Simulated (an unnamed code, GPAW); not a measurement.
# 1T-TiTe2 under H-SiSi-H chair, AC: converging a work function

Aim: the settings at which the work function of 1T-TiTe2 under H-SiSi-H chair, AC stops moving.

Program: GPAW 26.7.0 and the unnamed code. Level of theory: unnamed-code plane waves; layer without images along its normal, relaxation of atoms and in-plane cell, with D3(BJ) dispersion, in the first sound run; inputs show where later runs differ. Results are calculated unless marked as measured.

## 1. The starting structure

The cell holds 7 atoms: 2 Te, 1 Ti, 2 H and 2 Si. Cell: a = 3.707 Å, b = 3.706 Å, c = 26.056 Å, α = 90.0°, β = 90.0°, γ = 120.0°. Regions: layer 1: 1T-TiTe2, 3 atoms (2 Te and 1 Ti); layer 2: H-SiSi-H chair, 4 atoms (2 H and 2 Si). Vacuum lies along c.

## 2. Relaxation

Forces are removed first; all later runs use this geometry.

The input, input.yaml:

```yaml
crystal:
  lattice:
    - [3.7065, 0.0, 0.0]
    - [-1.85325, 3.2099231591, 0.0]
    - [0.0, 0.0, 26.0559216553]
  atoms:
    - { symbol: Te, position: [0.6666666667, 0.3333333333, 0.3070319333] }
    - { symbol: Ti, position: [0.0, 0.0, 0.3775710166] }
    - { symbol: Te, position: [0.3333333333, 0.6666666667, 0.4481100999] }
    - { symbol: H, position: [0.3333333333, 0.6666666667, 0.5555712764] }
    - { symbol: Si, position: [0.3333333333, 0.6666666667, 0.6100694447] }
    - { symbol: Si, position: [0.0, 0.0, 0.6384698985] }
    - { symbol: H, position: [0.0, 0.0, 0.6929680667] }
  periodic: [true, true, false]
kpoints:
  mp_grid: { grid: [9, 9, 1] }
hamiltonian:
  xc: pbe
  dispersion: d3bj
scf:
  occupations: { method: fermi_dirac, width: 0.05 }
relax:
  f_tol: 0.01
  max_steps: 90
  cell: {}
```

Command:

```bash
$ dft run input.yaml --threads 4 --pin off --max-ram 8192MiB --backend cpu --events-out ev --progress --plain --runs-dir out
```

Numbers of over 12 decimals in the logs are rounded to 6 here.

Output:

```text
Warning: crystal.periodic: the lattice vector that does not repeat stood 0.000° off the slab's normal, 26.056 Å along it as the deck builds it. The run solves the slab on a vector along the normal, 43.912 Å long, with every atom where it was (on the deck's vector they left 16.00 Å outside them, and the widest stretch free of ions among them is 2.80 Å). A fractional position that the run reports is one of the run's ce [...]
crystal.periodic: the lattice vector that does not repeat stood 0.000° off the slab's normal, 26.056 Å along it as the deck builds it. The run solves the slab on a vector along the normal, 43.912 Å long, with every atom where it was (on the deck's vector they left 16.00 Å outside them, and the widest stretch free of ions among them is 2.80 Å). A fractional position that the run reports is one of the run's cell, which [...]
Engine: dft, x86_64-unknown-linux-gnu
Pseudopotentials: kind: paw
Pseudopotential: Te, paw, valence charge 16, recommended cutoff 420 eV (normal), Te.paw
Pseudopotential: Ti, paw, valence charge 12, recommended cutoff 420 eV (normal), Ti.paw
Pseudopotential: H, paw, valence charge 1, recommended cutoff 420 eV (normal), H.paw
Pseudopotential: Si, paw, valence charge 4, recommended cutoff 420 eV (normal), Si.paw
Functional definition: PBE
  parameter kappa = 0.804
  parameter beta = 0.066725
  exchange = pbe_x(kappa = kappa, mu = beta*pi^2/3)
  correlation = pbe_c(beta = beta)
Crystal: 7 atoms, lattice volume = 522.445 Å³
Basis set: ecut = 420 eV, 10275 PW (Γ), exchange–correlation on 50×50×600 points (8 copies of the dense FFT grid, shifted against one another)
Bands: 34, of which v1, the nominal top of the filled ones, is band 27 counted from 1 (26 counted from 0)
Symmetry: 6 space group operations
Space group: P3m1 (ITA 156), of the structure as read, at distance tolerance 8.1e-5 Å
k-points: 12 of 81 (time reversal used)
Non-local potential: Te, projectors of the file, l = 0: 2, l = 1: 2, l = 2: 2, l = 3: 2
Non-local potential: Ti, projectors of the file, l = 0: 3, l = 1: 2, l = 2: 3, l = 3: 1
Non-local potential: H, projectors of the file, l = 0: 2, l = 1: 1
Non-local potential: Si, projectors of the file, l = 0: 2, l = 1: 2, l = 2: 2
PAW form: soft (Blöchl's): semilocal exchange-correlation on the pseudo side does not see the compensation charge
PAW one-centre angular grid: Te, 590 points (default); XC on 64 Gauss nodes
PAW one-centre angular grid: Ti, 590 points (default); XC on 64 Gauss nodes
PAW one-centre angular grid: H, 110 points (default); XC on 64 Gauss nodes
PAW one-centre angular grid: Si, 110 points (default); XC on 64 Gauss nodes
Initial density: superposition of atomic densities (neutral atoms: chi_scale 0, normalization atom), corrected by the library's trained network
Initial wavefunctions: pseudopotential atomic-orbital guess
Functional: x = pbe(κ = 0.804, μ = 0.219515), c = pbe(β = 0.066725)
SCF iter   1: F=—  HF=-17766.132451 eV  |F-HF|=—  |Δ(HF+E_count)|=         —  Δρ=1.75e-3  dr2=4.21e-2  ethr=1.77e-3  ⟨swp⟩=13.8  Hψ=2719  notcnv=0
preconditioner: auto → LDOS  [metal: Δε(μ)=0.139 eV  Ē_g=6.895 eV  σ=0.050 eV  W_gap=0.48  n_scr=26 (ndim 8)  ℏωp=8.3 eV  f_vac=0.704  D(μ)=1.10/eV (n_scr^D=8)  β→1.0]
SCF iter   2: F=—  HF=-17766.157365 eV  |F-HF|=—  |Δ(HF+E_count)|=   2.49e-2  Δρ=3.62e-3  dr2=4.37e-1  ethr=7.80e-5  ⟨swp⟩=5.0  Hψ=1216  notcnv=0  defer=9
SCF iter   3: F=—  HF=-17766.129795 eV  |F-HF|=—  |Δ(HF+E_count)|=   2.76e-2  Δρ=7.34e-4  dr2=1.36e-2  ethr=7.80e-5  ⟨swp⟩=3.9  Hψ=719  notcnv=0  defer=9
SCF iter   4: F=—  HF=-17766.128793 eV  |F-HF|=—  |Δ(HF+E_count)|=   1.00e-3  Δρ=4.79e-4  dr2=4.51e-3  ethr=2.52e-5  ⟨swp⟩=2.5  Hψ=712  notcnv=0  defer=9
SCF iter   5: F=—  HF=-17766.128355 eV  |F-HF|=—  |Δ(HF+E_count)|=   4.38e-4  Δρ=1.98e-4  dr2=1.06e-3  ethr=8.36e-6  ⟨swp⟩=2.9  Hψ=616  notcnv=0  defer=9
SCF iter   6: F=—  HF=-17766.128260 eV  |F-HF|=—  |Δ(HF+E_count)|=   9.46e-5  Δρ=3.95e-5  dr2=8.44e-5  ethr=1.96e-6  ⟨swp⟩=2.7  Hψ=594  notcnv=0  defer=9
SCF iter   7: F=—  HF=-17766.128164 eV  |F-HF|=—  |Δ(HF+E_count)|=   9.62e-5  Δρ=1.33e-5  dr2=3.52e-6  ethr=1.56e-7  ⟨swp⟩=2.7  Hψ=604  notcnv=0  defer=9
SCF iter   8: F=—  HF=-17766.128166 eV  |F-HF|=—  |Δ(HF+E_count)|=   1.55e-6  Δρ=4.63e-6  dr2=3.51e-7  ethr=6.52e-9  ⟨swp⟩=3.2  Hψ=803  notcnv=0  defer=9
SCF iter   9: F=—  HF=-17766.128166 eV  |F-HF|=—  |Δ(HF+E_count)|=   5.13e-9  Δρ=1.85e-6  dr2=1.34e-7  ethr=1.85e-10  ⟨swp⟩=7.0  Hψ=1749  notcnv=0
SCF iter  10: F=-17766.128166 eV  HF=-17766.128166 eV  |F-HF|=1.98e-8  |Δ(HF+E_count)|=   7.66e-8  Δρ=7.25e-7  dr2=4.04e-9  ethr=1.85e-10  ⟨swp⟩=4.9  Hψ=1315  notcnv=0
SCF 1 converged in 10 iterations: F = -17766.128166 eV  dr2 = 4.04e-9
  greatest PAW one-centre occupation: 0.999 electrons in one spin orbital (limit 2), on the Ti atom at site 1 (counted from 0), in its partial waves of l = 0
relax step   1: F+E_penalty+E_count = -17766.12816585 eV  Δ(F+E_penalty+E_count) = +0.000e0 eV  max|allowed force component| = 1.576e0 eV/Å  Δτ_max = 0.0000 Å  P = +2.151 N/m  Ω = 522.445 Å³  fix = [c, alpha, beta]  reactions: c +0.000 N/m  (10 SCF iters, dr2 threshold 1.00e-7 eV, accepted)
Crystal: 7 atoms, lattice volume = 531.101 Å³
Basis set: ecut = 420 eV, 10431 PW (Γ), exchange–correlation on 50×50×600 points (8 copies of the dense FFT grid, shifted against one another)
Initial density: handed on by an earlier stage of this run
Initial wavefunctions: those handed on with the density
iter 1 solved again at ethr=8.12e-4 eV; its pass at ethr=3.10e-3 eV (dr2=4.39e-1 eV) is discarded
SCF iter   1: F=—  HF=-17766.342674 eV  |F-HF|=—  |Δ(HF+E_count)|=         —  Δρ=5.44e-3  dr2=4.48e-1  ethr=8.12e-4  ⟨swp⟩=2.0  Hψ=2881  notcnv=0
preconditioner: auto → LDOS  [metal: Δε(μ)=0.084 eV  Ē_g=6.857 eV  σ=0.050 eV  W_gap=0.36  n_scr=26 (ndim 8)  ℏωp=8.2 eV  f_vac=0.709  D(μ)=2.14/eV (n_scr^D=10)  β→1.0]
SCF iter   2: F=—  HF=-17766.317162 eV  |F-HF|=—  |Δ(HF+E_count)|=   2.55e-2  Δρ=2.60e-3  dr2=8.39e-2  ethr=8.12e-4  ⟨swp⟩=3.1  Hψ=714  notcnv=0
SCF iter   3: F=—  HF=-17766.313497 eV  |F-HF|=—  |Δ(HF+E_count)|=   3.67e-3  Δρ=1.15e-3  dr2=4.41e-2  ethr=1.55e-4  ⟨swp⟩=4.1  Hψ=888  notcnv=0  defer=5
SCF iter   4: F=—  HF=-17766.306002 eV  |F-HF|=—  |Δ(HF+E_count)|=   7.49e-3  Δρ=2.89e-4  dr2=1.48e-3  ethr=8.17e-5  ⟨swp⟩=3.7  Hψ=706  notcnv=0  defer=8
SCF iter   5: F=—  HF=-17766.305692 eV  |F-HF|=—  |Δ(HF+E_count)|=   3.10e-4  Δρ=1.12e-4  dr2=6.18e-5  ethr=2.74e-6  ⟨swp⟩=3.1  Hψ=636  notcnv=0  defer=8
[...]
preconditioner: auto → LDOS  [insulator: Δε(μ)=0.114 eV  Ē_g=6.870 eV  σ=0.050 eV  W_gap=0.50  n_scr=26 (ndim 8)  ℏωp=8.2 eV  f_vac=0.703  D(μ)=1.63/eV (n_scr^D=10)  ε∞_Penn≈2.4  β→1.0]
SCF iter   2: F=—  HF=-17766.438345 eV  |F-HF|=—  |Δ(HF+E_count)|=   4.01e-2  Δρ=3.72e-3  dr2=5.09e-1  ethr=3.58e-4  ⟨swp⟩=5.2  Hψ=869  notcnv=0  recentre
SCF iter   3: F=—  HF=-17766.388866 eV  |F-HF|=—  |Δ(HF+E_count)|=   4.95e-2  Δρ=2.38e-3  dr2=6.63e-2  ethr=3.58e-4  ⟨swp⟩=4.5  Hψ=868  notcnv=0  defer=4
SCF iter   4: F=—  HF=-17766.380343 eV  |F-HF|=—  |Δ(HF+E_count)|=   8.52e-3  Δρ=5.09e-4  dr2=6.94e-3  ethr=1.23e-4  ⟨swp⟩=3.9  Hψ=820  notcnv=0  defer=4
SCF iter   5: F=—  HF=-17766.379290 eV  |F-HF|=—  |Δ(HF+E_count)|=   1.05e-3  Δρ=1.67e-4  dr2=2.99e-4  ethr=1.29e-5  ⟨swp⟩=3.0  Hψ=580  notcnv=0  defer=4
SCF iter   6: F=—  HF=-17766.379294 eV  |F-HF|=—  |Δ(HF+E_count)|=   4.08e-6  Δρ=4.41e-5  dr2=3.08e-5  ethr=5.54e-7  ⟨swp⟩=3.0  Hψ=669  notcnv=0  defer=4
SCF iter   7: F=—  HF=-17766.379296 eV  |F-HF|=—  |Δ(HF+E_count)|=   1.75e-6  Δρ=1.56e-5  dr2=4.31e-6  ethr=5.70e-8  ⟨swp⟩=3.8  Hψ=915  notcnv=0  defer=4
SCF iter   8: F=-17766.379298 eV  HF=-17766.379298 eV  |F-HF|=3.22e-7  |Δ(HF+E_count)|=   1.70e-6  Δρ=4.91e-6  dr2=2.25e-7  ethr=1.30e-9  ⟨swp⟩=4.8  Hψ=2020  notcnv=0
SCF 3 converged in 8 iterations: F = -17766.379298 eV  dr2 = 2.25e-7
relax step   3: F+E_penalty+E_count = -17766.37929802 eV  Δ(F+E_penalty+E_count) = -7.354e-2 eV  max|allowed force component| = 2.088e-1 eV/Å  Δτ_max = 0.1521 Å  P = +1.051 N/m  Ω = 536.582 Å³  energy of the carried Pulay correction = -1.190e-3 eV  fix = [c, alpha, beta]  reactions: c +0.000 N/m  (8 SCF iters, dr2 threshold 7.00e-7 eV, accepted)
[...]
relax step   4: F+E_penalty+E_count = -17766.38597825 eV  Δ(F+E_penalty+E_count) = -6.680e-3 eV  max|allowed force component| = 2.352e-2 eV/Å  Δτ_max = 0.0123 Å  P = +0.235 N/m  Ω = 541.605 Å³  energy of the carried Pulay correction = -1.605e-3 eV  fix = [c, alpha, beta]  reactions: c +0.000 N/m  (7 SCF iters, dr2 threshold 7.00e-7 eV, accepted)
[...]
relax step   5: F+E_penalty+E_count = -17766.38618960 eV  Δ(F+E_penalty+E_count) = -2.113e-4 eV  max|allowed force component| = 8.724e-3 eV/Å  Δτ_max = 0.0072 Å  P = +0.016 N/m  Ω = 543.429 Å³  energy of the carried Pulay correction = -1.755e-3 eV  fix = [c, alpha, beta]  reactions: c +0.000 N/m  (6 SCF iters, dr2 threshold 3.46e-8 eV, accepted)
Basis set: ecut = 420 eV, 10683 PW (Γ), exchange–correlation on 54×54×600 points (8 copies of the dense FFT grid, shifted against one another)
Initial wavefunctions: pseudopotential atomic-orbital guess (no wavefunctions were taken with the density)
iter 1 solved again at ethr=5.65e-7 eV; its pass at ethr=3.10e-3 eV (dr2=3.05e-4 eV) is discarded
SCF iter   1: F=—  HF=-17766.383254 eV  |F-HF|=—  |Δ(HF+E_count)|=         —  Δρ=1.19e-4  dr2=2.42e-6  ethr=5.65e-7  ⟨swp⟩=5.4  Hψ=4238  notcnv=0
preconditioner: auto → LDOS  [metal: Δε(μ)=0.104 eV  Ē_g=6.766 eV  σ=0.050 eV  W_gap=0.48  n_scr=24 (ndim 8)  ℏωp=8.1 eV  f_vac=0.703  D(μ)=1.85/eV (n_scr^D=10)  β→1.0]
SCF iter   2: F=—  HF=-17766.388100 eV  |F-HF|=—  |Δ(HF+E_count)|=   4.85e-3  Δρ=8.10e-6  dr2=1.56e-6  ethr=4.48e-9  ⟨swp⟩=3.8  Hψ=946  notcnv=0
SCF iter   3: F=—  HF=-17766.388084 eV  |F-HF|=—  |Δ(HF+E_count)|=   1.61e-5  Δρ=8.34e-6  dr2=2.48e-6  ethr=2.89e-9  ⟨swp⟩=3.9  Hψ=892  notcnv=0
SCF iter   4: F=—  HF=-17766.388098 eV  |F-HF|=—  |Δ(HF+E_count)|=   1.40e-5  Δρ=2.58e-6  dr2=1.53e-7  ethr=2.89e-9  ⟨swp⟩=2.2  Hψ=507  notcnv=0
SCF iter   5: F=—  HF=-17766.388099 eV  |F-HF|=—  |Δ(HF+E_count)|=   1.47e-6  Δρ=6.95e-7  dr2=1.45e-8  ethr=2.83e-10  ⟨swp⟩=2.7  Hψ=587  notcnv=0
SCF iter   6: F=—  HF=-17766.388100 eV  |F-HF|=—  |Δ(HF+E_count)|=   3.70e-7  Δρ=1.85e-7  dr2=6.72e-10  ethr=2.68e-11  ⟨swp⟩=3.4  Hψ=745  notcnv=0
SCF iter   7: F=—  HF=-17766.388100 eV  |F-HF|=—  |Δ(HF+E_count)|=   3.37e-9  Δρ=6.40e-8  dr2=3.49e-11  ethr=1.24e-12  ⟨swp⟩=3.6  Hψ=847  notcnv=0
SCF iter   8: F=-17766.388100 eV  HF=-17766.388100 eV  |F-HF|=3.41e-9  |Δ(HF+E_count)|=   6.00e-9  Δρ=2.08e-8  dr2=4.72e-12  ethr=1.00e-12  ⟨swp⟩=9.2  Hψ=2215  notcnv=0
SCF 6 converged in 8 iterations: F = -17766.388100 eV  dr2 = 4.72e-12
relax step   6: F+E_penalty+E_count = -17766.38809958 eV  Δ(F+E_penalty+E_count) = -1.910e-3 eV  max|allowed force component| = 9.081e-3 eV/Å  Δτ_max = 0.0000 Å  P = +0.029 N/m  Ω = 543.429 Å³  fix = [c, alpha, beta]  reactions: c +0.000 N/m  stress off target by 2.86e-2 N/m on what of the cell is left free  SCF on the basis re-selected at this cell (its energy is not comparable with the rows above)  (8 SCF iters)
basis re-selected at this cell: Δ(F+E_penalty+E_count) = -1.910e-3 eV, ΔP = +0.013 N/m vs the last step (what re-selecting the basis moved, of the pressure what is left beyond the Pulay correction that the steps carried, after the strain that the cell walked since its last selection, with what the two solves' SCF thresholds leave and, on support functions, any second-order correction that the steps lacked; it is no measure of the basis error at this ecutwfc). The dense FFT grid was sized anew with the basis: this SCF ran on 27×27×300 points, the steps before it on 25×25×300, so part of this shift can come from that change (see relax.cell in the input reference). [rest of the remark cut]
SCF converged after 8 iterations
Free energy (F): -17766.388100 eV
Harris-Foulkes:  -17766.388100 eV  (|F-HF|=3.41e-9)
Internal energy: -17766.374023 eV  (E = F + TS)
E sigma→0 (E₀):  -17766.381061 eV
Entropy (-TS):   -0.014077 eV (-2.011 meV/atom)
Fermi energy:    -4.854370 eV
--- Per-component energies (eV) ---
  E_band       = -1425.546793
  E_kinetic    = 740.467868
  E_local      = -168776.215570  (includes V_loc(G=0)·N_el)
  E_nonlocal   = -556.376116
  E_hartree    = 84275.246333
  E_xc         = -474.160747
  E_vxc        = -446.424501  (∫ρ·V_xc dr)
  E_paw        = -11399.378243  (= ΣΔE_a)
  E_vpaw       = -937.488853  (= ΣTr[D̂ρ^β])
  E_aug_tail   = -0.002666  (compensation charges beyond the density's cutoff)
  E_ewald      = 78425.608874
  E_disp       = -1.563757  (pairwise vdW)
  E_smearing   = -0.014077  (= −TS)
  E_closure    = 0.000000  (closes the sum)
  Σ components = -17766.388100   (vs F -17766.388100, Δ=0.00e0)
--- Forces (eV/Å), atoms counted from 1 ---
  atom   1  Te     0.00000000    -0.00000000     0.00219905
  atom   2  Ti    -0.00000000     0.00000000     0.00089879
  atom   3  Te    -0.00000000     0.00000000    -0.00288712
  atom   4  H     -0.00000000     0.00000000     0.00248881
  atom   5  Si     0.00000000    -0.00000000    -0.00843541
  atom   6  Si     0.00000000     0.00000000     0.00908149
  atom   7  H      0.00000000     0.00000000    -0.00334458
  max |Σ_I F_I| component: 1.03e-6 eV/Å
--- 2D stress c σ (N/m, compression-positive) ---
        0.028565      -0.000000      -0.000000
       -0.000000       0.028565      -0.000000
       -0.000000      -0.000000       0.000000
  P = ½ c Tr σ = 0.0286 N/m
--- Relaxed structure (5 steps of the walk, 5 accepted, 1 SCFs on fresh bases) ---
  F+E_penalty+E_count = -17766.38809958 eV   max|allowed force component| = 9.081e-3 eV/Å   (the final SCF, on the basis selected at the relaxed cell)
  cell:  # Å, volume = 543.4293 Å³
    - [3.780205, 2.727642369759426e-18, 0]
    - [-1.890103, 3.273754, 0]
    - [0, 0, 43.911843]
  atoms:
    - { symbol: Te, position: [0.666667, 0.333333, 0.182411] }
    - { symbol: Ti, position: [-4.548485777448982e-17, -5.022437492359593e-17, 0.221613] }
    - { symbol: Te, position: [0.333333, 0.666667, 0.260645] }
    - { symbol: H, position: [0.333333, 0.666667, 0.329392] }
    - { symbol: Si, position: [0.333333, 0.666667, 0.363564] }
    - { symbol: Si, position: [-3.9452105683477145e-17, -5.022437492359593e-17, 0.381009] }
    - { symbol: H, position: [-3.7051295637305004e-17, -5.022437492359593e-17, 0.415172] }
```

Elapsed: 33 s, on 4 threads of Intel Xeon Platinum 8488C (Sapphire Rapids), shared host; peak memory 1.1 GiB; 1.7 min of CPU time.

Relaxation path:

```tsv
step	energy less that of the first step (eV)	largest force component (eV/Å)	volume (Å³)
1	0.0000	1.5762	522.44
2	-0.1776	0.6922	531.10
3	-0.2511	0.2088	536.58
4	-0.2578	0.0235	541.60
5	-0.2580	0.0087	543.43
6*	-0.2599	0.0091	543.43
```

Relaxation steps marked * repeat the geometry before them on a plane-wave basis chosen anew for their cell, so energy and pressure can jump there.

The run keeps the 6 symmetry operations that it works with, so distortions that break them were not tested.

```tsv
cell as run	before	after	change
a (Å)	3.707	3.780	+2.0 %
b (Å)	3.706	3.780	+2.0 %
```

The atoms that moved most (Å, along periodic axes as changes of fractional coordinates times the final cell, across vacuum about the mean position):

```tsv
atom	dx	dy	dz	length
Te3	0.000	0.000	-0.231	0.231
H7	0.000	0.000	0.175	0.175
Ti2	0.000	0.000	-0.107	0.107
Si6	0.000	0.000	0.095	0.095
Si5	0.000	0.000	0.069	0.069
H4	0.000	0.000	-0.012	0.012
Te1	0.000	0.000	0.010	0.010
```

Numbers from this step:

```
free energy         : -17766.3881 eV
smearing term TS    : 0.01408 eV
symmetry operations : 6
```

The relaxation lowered the energy of the cell by 0.260 eV.

[end of part 1 of 3]

[Logs are printed without paths, hosts, clocks, repeated set-up lines and the standing remarks that a program may print on its own settings, such as how far it seeks lower states.]

[Hosts, paths, dates, database ids (printed as entryN), source tags and the programs' standing remarks are cut or masked in the printed files.]
